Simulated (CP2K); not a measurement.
# Inner-shell spectrum of chlorobenzene

Where do the core excitations of chlorobenzene lie (C K edge), and which settings decide that?

Program: CP2K 2026.2. Level of theory: linear-response TDDFT with core-valence separation, all-electron GAPW. Results are calculated unless marked as measured.

Most raw output is cut from this account.

### 1. The structure

Bond lengths: Cl1–C2 1.721 Å, C2–C3 1.394 Å, C3–C4 1.396 Å, C4–C5 1.396 Å, C5–C6 1.396 Å, C2–C7 1.394 Å, C6–C7 1.396 Å, C3–H8 1.086 Å, C4–H9 1.087 Å, C5–H10 1.087 Å, C6–H11 1.087 Å, C7–H12 1.086 Å. Angles: Cl1–C2–C3 119.8°, Cl1–C2–C7 119.8°, C3–C2–C7 120.5°, C2–C3–C4 119.7°, C2–C3–H8 120.5°, C4–C3–H8 119.8°, C3–C4–C5 120.0°, C3–C4–H9 120.0°, C5–C4–H9 120.0°, C4–C5–C6 120.1°, C4–C5–H10 119.9°, C6–C5–H10 119.9°, C5–C6–C7 120.0°, C5–C6–H11 120.0°.

### 2. Geometry

The start structure is a rough guess, built from the bonding pattern.

The input, run.inp:

```
&GLOBAL
  PROJECT mol
  RUN_TYPE GEO_OPT
  PRINT_LEVEL LOW
  PREFERRED_DIAG_LIBRARY SCALAPACK
&END GLOBAL
&MOTION
  &GEO_OPT
    OPTIMIZER BFGS
    MAX_ITER 60
    MAX_FORCE 6.0E-4
    MAX_DR 6.0E-3
    RMS_DR 3.0E-3
  &END GEO_OPT
&END MOTION
&FORCE_EVAL
  &DFT
    BASIS_SET_FILE_NAME BASIS_MOLOPT_UZH
    POTENTIAL_FILE_NAME POTENTIAL_UZH
    CHARGE 0
    &MGRID
      CUTOFF 320
      REL_CUTOFF 40
    &END MGRID
    &SCF
      EPS_SCF 1.0E-6
      MAX_SCF 60
    &END SCF
    &XC
      &XC_FUNCTIONAL PBE
      &END XC_FUNCTIONAL
    &END XC
  &END DFT
  &SUBSYS
    &CELL
      ABC 13 13 13
      PERIODIC XYZ
    &END CELL
    &TOPOLOGY
      &CENTER_COORDINATES
      &END CENTER_COORDINATES
    &END TOPOLOGY
    &COORD
      Cl    3.051700    0.222700   -0.001600
      C     1.335300    0.097400   -0.000700
      C     0.556800    1.254000    0.012600
      C    -0.835200    1.151500    0.013300
      C    -1.442000   -0.105200    0.000700
      C    -0.659200   -1.260500   -0.012600
      C     0.733000   -1.159900   -0.013300
      H     1.026200    2.233800    0.022500
      H    -1.446300    2.050500    0.023700
      H    -2.526600   -0.184400    0.001300
      H    -1.133300   -2.238700   -0.022400
      H     1.339600   -2.061200   -0.023700
    &END COORD
    &KIND Cl
      BASIS_SET TZV2P-MOLOPT-PBE-GTH-q7
      POTENTIAL GTH-PBE-q7
    &END KIND
    &KIND C
      BASIS_SET TZV2P-MOLOPT-PBE-GTH-q4
      POTENTIAL GTH-PBE-q4
    &END KIND
    &KIND H
      BASIS_SET TZV2P-MOLOPT-PBE-GTH-q1
      POTENTIAL GTH-PBE-q1
    &END KIND
  &END SUBSYS
&END FORCE_EVAL
```

Run with:

```sh
$ OMP_NUM_THREADS=4 cp2k.psmp -i run.inp -o run.out
```

It took 70 s on 4 threads of Arm Neoverse V1, shared host; peak memory 1.3 GiB; 3 min of CPU time.

The optimisation converged. Bond lengths (Å): Cl1–C2 1.747, C2–C3 1.398, C2–C7 1.397, C3–C4 1.397, C4–C5 1.398, C5–C6 1.399, C6–C7 1.397, C–H 1.089 to 1.090.

### 3. C K edge, PBEh(45%), aug-pc-1

One atom of each bonding pattern is excited: C2 (bonded to 2 C and Cl), C3 (bonded to 2 C and H), counted 2 times, C4 (bonded to 2 C and H), counted 2 times and C5 (bonded to 2 C and H).

The input, run.inp:

```
&GLOBAL
  PROJECT mol
  RUN_TYPE ENERGY
  PRINT_LEVEL LOW
  PREFERRED_DIAG_LIBRARY SCALAPACK
&END GLOBAL
&FORCE_EVAL
  &DFT
    BASIS_SET_FILE_NAME EMSL_BASIS_SETS
    POTENTIAL_FILE_NAME POTENTIAL
    AUTO_BASIS RI_XAS MEDIUM
    CHARGE 0
    &MGRID
      CUTOFF 300
      REL_CUTOFF 50
      NGRIDS 5
    &END MGRID
    &QS
      METHOD GAPW
    &END QS
    &POISSON
      PERIODIC NONE
      PSOLVER WAVELET
    &END POISSON
    &SCF
      SCF_GUESS ATOMIC
      EPS_SCF 1.0E-07
      MAX_SCF 60
    &END SCF
    &XC
      &XC_FUNCTIONAL
        &HYB_GGA_XC_PBEH
          _BETA 0.45
        &END HYB_GGA_XC_PBEH
      &END XC_FUNCTIONAL
      &HF
        FRACTION 0.45
        &MEMORY
          MAX_MEMORY 6000
        &END MEMORY
      &END HF
    &END XC
    &XAS_TDP
      &DONOR_STATES
        DEFINE_EXCITED BY_INDEX
        ATOM_LIST 2 3 4 5
        STATE_TYPES 1s 1s 1s 1s
        N_SEARCH 11
        LOCALIZE
      &END DONOR_STATES
      TAMM_DANCOFF T
      N_EXCITED 30
      GRID C 150 200
      &KERNEL
        RI_REGION 3
        &XC_FUNCTIONAL
          &HYB_GGA_XC_PBEH
            _BETA 0.45
          &END HYB_GGA_XC_PBEH
        &END XC_FUNCTIONAL
        &EXACT_EXCHANGE
          FRACTION 0.45
        &END EXACT_EXCHANGE
      &END KERNEL
    &END XAS_TDP
    &LOCALIZE
    &END LOCALIZE
  &END DFT
  &SUBSYS
    &CELL
      ABC 14 14 14
      PERIODIC NONE
    &END CELL
    &TOPOLOGY
      &CENTER_COORDINATES
      &END CENTER_COORDINATES
    &END TOPOLOGY
    &COORD
      Cl    3.068373    0.222845   -0.001579
      C     1.325907    0.095584   -0.000651
      C     0.554478    1.260918    0.011775
      C    -0.838628    1.152110    0.012306
      C    -1.451445   -0.104684    0.000722
      C    -0.663834   -1.260335   -0.011669
      C     0.730553   -1.168508   -0.012189
      H     1.040531    2.234863    0.021679
      H    -1.446066    2.057153    0.023015
      H    -2.538059   -0.184155    0.001212
      H    -1.134016   -2.243750   -0.021748
      H     1.352205   -2.062041   -0.022872
    &END COORD
    &KIND Cl
      BASIS_SET aug-pc-1
      POTENTIAL ALL
    &END KIND
    &KIND C
      BASIS_SET aug-pc-1
      POTENTIAL ALL
    &END KIND
    &KIND H
      BASIS_SET aug-pc-1
      POTENTIAL ALL
    &END KIND
  &END SUBSYS
&END FORCE_EVAL
```

The job ended after 75 s (4 threads; peak memory 2.9 GiB).

210 basis functions. The leading line of an atom is its first one with 35 % of the strongest within 2.5 eV of its lowest line over the strength cut. The first lines with a strength over 0.0015, states within 0.01 eV together:

| atom | energy (eV) | states | strength, one atom |
| --- | --- | --- | --- |
| C2 (bonded to 2 C and Cl) | 282.55 | 1 | 0.0580 |
|  | 283.83 | 1 | 0.0541 |
|  | 288.74 | 2 | 0.0023 |
|  | 288.95 | 1 | 0.0052 |
|  | 289.09 | 1 | 0.0034 |
|  | 289.50 | 1 | 0.0032 |
|  | 289.82 | 1 | 0.0015 |
| C3 (bonded to 2 C and H), 2 alike | 281.23 | 1 | 0.0537 |
|  | 284.16 | 1 | 0.0126 |
|  | 285.30 | 1 | 0.0031 |
|  | 285.87 | 1 | 0.0029 |
|  | 286.74 | 1 | 0.0022 |
|  | 286.88 | 1 | 0.0025 |
|  | 287.08 | 1 | 0.0021 |
| C4 (bonded to 2 C and H), 2 alike | 281.18 | 1 | 0.0554 |
|  | 284.16 | 1 | 0.0107 |
|  | 285.26 | 1 | 0.0017 |
|  | 285.75 | 1 | 0.0035 |
|  | 286.14 | 1 | 0.0038 |
|  | 286.74 | 1 | 0.0062 |
|  | 287.51 | 2 | 0.0059 |
| C5 (bonded to 2 C and H) | 281.18 | 1 | 0.0544 |
|  | 284.07 | 1 | 0.0107 |
|  | 285.24 | 1 | 0.0032 |
|  | 285.65 | 2 | 0.0025 |
|  | 286.01 | 1 | 0.0028 |
|  | 286.61 | 1 | 0.0050 |
|  | 286.63 | 1 | 0.0049 |

On this uncorrected scale the thresholds (GW2X ionisation energy less its shift, from the run below) lie at C2 287.7, C3 286.3, C4 286.3 and C5 286.2 eV; lines above them are discretised continuum.

Broadened with Gaussians of full width 0.5 eV, alike atoms added (oscillator strength per eV; rows of zeros left out):

| E (eV) | sum | C2 | C3 | C4 |
| --- | --- | --- | --- | --- |
| 280.50 | 0.003 | 0.000 | 0.001 | 0.001 |
| 280.75 | 0.058 | 0.000 | 0.016 | 0.029 |
| 281.00 | 0.331 | 0.000 | 0.111 | 0.148 |
| 281.25 | 0.490 | 0.000 | 0.200 | 0.195 |
| 281.50 | 0.189 | 0.000 | 0.091 | 0.065 |
| 281.75 | 0.019 | 0.000 | 0.011 | 0.006 |
| 282.00 | 0.004 | 0.004 | 0.000 | 0.000 |
| 282.25 | 0.040 | 0.040 | 0.000 | 0.000 |
| 282.50 | 0.105 | 0.105 | 0.000 | 0.000 |
| 282.75 | 0.070 | 0.070 | 0.000 | 0.000 |
| 283.00 | 0.012 | 0.012 | 0.000 | 0.000 |
| 283.25 | 0.003 | 0.003 | 0.000 | 0.000 |
| 283.50 | 0.031 | 0.030 | 0.000 | 0.000 |
| 283.75 | 0.114 | 0.093 | 0.008 | 0.006 |
| 284.00 | 0.160 | 0.075 | 0.036 | 0.030 |
| 284.25 | 0.108 | 0.015 | 0.043 | 0.037 |
| 284.50 | 0.028 | 0.001 | 0.013 | 0.011 |
| 284.75 | 0.004 | 0.000 | 0.002 | 0.001 |
| 285.00 | 0.014 | 0.000 | 0.007 | 0.004 |
| 285.25 | 0.032 | 0.000 | 0.014 | 0.011 |
| 285.50 | 0.034 | 0.000 | 0.011 | 0.017 |
| 285.75 | 0.043 | 0.000 | 0.014 | 0.021 |
| 286.00 | 0.049 | 0.000 | 0.017 | 0.023 |
| 286.25 | 0.039 | 0.001 | 0.009 | 0.020 |
| 286.50 | 0.045 | 0.001 | 0.008 | 0.019 |
| 286.75 | 0.063 | 0.001 | 0.019 | 0.028 |
| 287.00 | 0.048 | 0.001 | 0.025 | 0.017 |
| 287.25 | 0.060 | 0.001 | 0.037 | 0.016 |
| 287.50 | 0.087 | 0.001 | 0.045 | 0.029 |
| 287.75 | 0.064 | 0.001 | 0.022 | 0.025 |
| 288.00 | 0.036 | 0.001 | 0.008 | 0.015 |
| 288.25 | 0.031 | 0.003 | 0.007 | 0.017 |
| 288.50 | 0.047 | 0.007 | 0.010 | 0.025 |
| 288.75 | 0.085 | 0.015 | 0.023 | 0.033 |
| 289.00 | 0.121 | 0.019 | 0.040 | 0.040 |

### 4. GW2X correction, C K edge

Changed: GW2X switched on. The orbitals of the earlier run with this functional and basis are copied in, so most of the SCF is skipped.

Changes to run.inp since step 3:

```diff
@@ -25,3 +25,3 @@
     &SCF
-      SCF_GUESS ATOMIC
+      SCF_GUESS RESTART
       EPS_SCF 1.0E-07
@@ -64,2 +64,4 @@
       &END KERNEL
+      &GW2X
+      &END GW2X
     &END XAS_TDP
```

Elapsed: 33 s, on 4 threads; peak memory 3 GiB; 97 s of CPU time.

The closing ENERGY line (-689.541 Ha) differs from the SCF total energy (-691.430 Ha); it is printed after the GW2X step and isn't used here.

Against PBEh(45%) in aug-pc-1, the leading lines move by +4.77 eV (C2, to 287.32), +5.27 eV (C3, to 286.50), +5.35 eV (C4, to 286.53) and +5.37 eV (C5, to 286.55).

| atom | GW2X shift (eV) | core ionisation energy (eV) | leading line (eV) | term value (eV) |
| --- | --- | --- | --- | --- |
| C2 | 4.77 | 292.48 | 287.32 | 5.16 |
| C3 | 5.27 | 291.56 | 286.50 | 5.06 |
| C4 | 5.35 | 291.62 | 286.53 | 5.09 |
| C5 | 5.37 | 291.54 | 286.55 | 4.99 |

### 5. Another functional, C K edge

Changed: functional from PBEh(45%) to PBEh(60%).

Changes to run.inp since step 3:

```diff
@@ -32,3 +32,3 @@
         &HYB_GGA_XC_PBEH
-          _BETA 0.45
+          _BETA 0.60
         &END HYB_GGA_XC_PBEH
@@ -36,3 +36,3 @@
       &HF
-        FRACTION 0.45
+        FRACTION 0.6
         &MEMORY
@@ -57,3 +57,3 @@
           &HYB_GGA_XC_PBEH
-            _BETA 0.45
+            _BETA 0.60
           &END HYB_GGA_XC_PBEH
@@ -61,3 +61,3 @@
         &EXACT_EXCHANGE
-          FRACTION 0.45
+          FRACTION 0.6
         &END EXACT_EXCHANGE
```

Run time: 79 s. Hardware: 4 threads; peak memory 2.9 GiB; 3.8 min of CPU time.

Against PBEh(45%) in aug-pc-1, the leading lines move by +3.98 eV (C2, to 286.53), +4.00 eV (C3, to 285.23), +3.96 eV (C4, to 285.14) and +3.98 eV (C5, to 285.16); the strength of C2's goes from 0.0580 to 0.0669.

### 6. GW2X on another functional, C K edge

Changed: functional from PBEh(45%) to PBEh(60%) and GW2X switched on. The orbitals of the earlier run with this functional and basis are copied in, so most of the SCF is skipped.

Changes to run.inp since step 3:

```diff
@@ -25,3 +25,3 @@
     &SCF
-      SCF_GUESS ATOMIC
+      SCF_GUESS RESTART
       EPS_SCF 1.0E-07
@@ -32,3 +32,3 @@
         &HYB_GGA_XC_PBEH
-          _BETA 0.45
+          _BETA 0.60
         &END HYB_GGA_XC_PBEH
@@ -36,3 +36,3 @@
       &HF
-        FRACTION 0.45
+        FRACTION 0.6
         &MEMORY
@@ -57,3 +57,3 @@
           &HYB_GGA_XC_PBEH
-            _BETA 0.45
+            _BETA 0.60
           &END HYB_GGA_XC_PBEH
@@ -61,5 +61,7 @@
         &EXACT_EXCHANGE
-          FRACTION 0.45
+          FRACTION 0.6
         &END EXACT_EXCHANGE
       &END KERNEL
+      &GW2X
+      &END GW2X
     &END XAS_TDP
```

The job ended after 33 s (4 threads; peak memory 3 GiB).

The closing ENERGY line (-689.547 Ha) differs from the SCF total energy (-691.467 Ha); it is printed after the GW2X step and isn't used here.

Against PBEh(45%) in aug-pc-1, the leading lines move by +3.34 eV (C2, to 285.89), +3.87 eV (C3, to 285.10), +3.92 eV (C4, to 285.10) and +3.96 eV (C5, to 285.14).

| atom | GW2X shift (eV) | core ionisation energy (eV) | leading line (eV) | term value (eV) |
| --- | --- | --- | --- | --- |
| C2 | -0.63 | 292.66 | 285.89 | 6.77 |
| C3 | -0.13 | 291.71 | 285.10 | 6.61 |
| C4 | -0.04 | 291.78 | 285.10 | 6.68 |
| C5 | -0.03 | 291.70 | 285.14 | 6.56 |

### 7. Another basis, C K edge

Changed: basis from aug-pc-1 to pc-1.

Changes to run.inp since step 3:

```diff
@@ -92,3 +92,3 @@
     &KIND Cl
-      BASIS_SET aug-pc-1
+      BASIS_SET pc-1
       POTENTIAL ALL
@@ -96,3 +96,3 @@
     &KIND C
-      BASIS_SET aug-pc-1
+      BASIS_SET pc-1
       POTENTIAL ALL
@@ -100,3 +100,3 @@
     &KIND H
-      BASIS_SET aug-pc-1
+      BASIS_SET pc-1
       POTENTIAL ALL
```

It took 47 s on 4 threads; peak memory 1.8 GiB; 1.8 min of CPU time.

Against PBEh(45%) in aug-pc-1, the leading lines move by -0.12 eV (C2, to 282.43), -0.07 eV (C3, to 281.16), -0.09 eV (C4, to 281.09) and -0.09 eV (C5, to 281.09). The next line of C2 over the strength cut lies 1.35 eV higher, against 1.28.

| atom | energy (eV) | states | strength, one atom |
| --- | --- | --- | --- |
| C2 (bonded to 2 C and Cl) | 282.43 | 1 | 0.0590 |
|  | 283.78 | 1 | 0.0571 |
|  | 287.83 | 1 | 0.0024 |
|  | 289.08 | 1 | 0.0098 |
| C3 (bonded to 2 C and H), 2 alike | 281.16 | 1 | 0.0543 |
|  | 284.47 | 1 | 0.0154 |
|  | 286.07 | 1 | 0.0071 |
|  | 286.91 | 1 | 0.0048 |
| C4 (bonded to 2 C and H), 2 alike | 281.09 | 1 | 0.0559 |
|  | 284.73 | 1 | 0.0166 |
|  | 286.19 | 1 | 0.0111 |
|  | 287.44 | 1 | 0.0037 |
| C5 (bonded to 2 C and H) | 281.09 | 1 | 0.0548 |
|  | 284.70 | 1 | 0.0180 |
|  | 286.17 | 1 | 0.0070 |
|  | 287.51 | 1 | 0.0102 |

### 8. The C K edge level by level

| level | exact exchange (%) | C2 (eV) | C3 (eV) | C4 (eV) | C5 (eV) |
| --- | --- | --- | --- | --- | --- |
| PBEh(45%) | 45 | 282.55 | 281.23 | 281.18 | 281.18 |
| PBEh(60%) | 60 | 286.53 | 285.23 | 285.14 | 285.16 |
| PBEh(45%) + GW2X | 45 | 287.32 | 286.50 | 286.53 | 286.55 |
| PBEh(60%) + GW2X | 60 | 285.89 | 285.10 | 285.10 | 285.14 |

Leading lines.

### 9. Outcome

* C 1s ionisation energy, PBEh(45%) + GW2X: C2 292.48, C3 291.56, C4 291.62 and C5 291.54 eV
* C K edge, leading lines, PBEh(45%) + GW2X: C2 287.32 eV, C3 286.50 eV, C4 286.53 eV and C5 286.55 eV

**Reading.** With GW2X the ionisation energy of C2 follows the functional less (292.48 and 292.66 eV) than the term value does (5.16 and 6.77 eV). At the C K edge the leading line of C2 moves from 282.6 eV (PBEh(45%)) to 286.5 eV (PBEh(60%)); with GW2X it lies at 287.3 eV (PBEh(45%)) and 285.9 eV (PBEh(60%)). At PBEh(45%) + GW2X the leading lines run from C3 (bonded to 2 C and H) to C2 (bonded to 2 C and Cl) over 0.82 eV. Lines are vertical, at one geometry, with no vibrational structure. GW2X ionisation energies and lines can be off by 1 to 2 eV either way, and a good line position may hide errors that cancel. These values hold no scalar relativity, about 0.1 eV for C 1s. Rydberg lines, and the discretised continuum above threshold, depend on the basis and the box.

[Logs are printed without paths, hosts, clocks, repeated set-up lines and the standing remarks that a program may print on its own settings, such as how far it seeks lower states.]

[Hosts, paths, dates, database ids (printed as entryN), source tags and the programs' standing remarks are cut or masked in the printed files.]
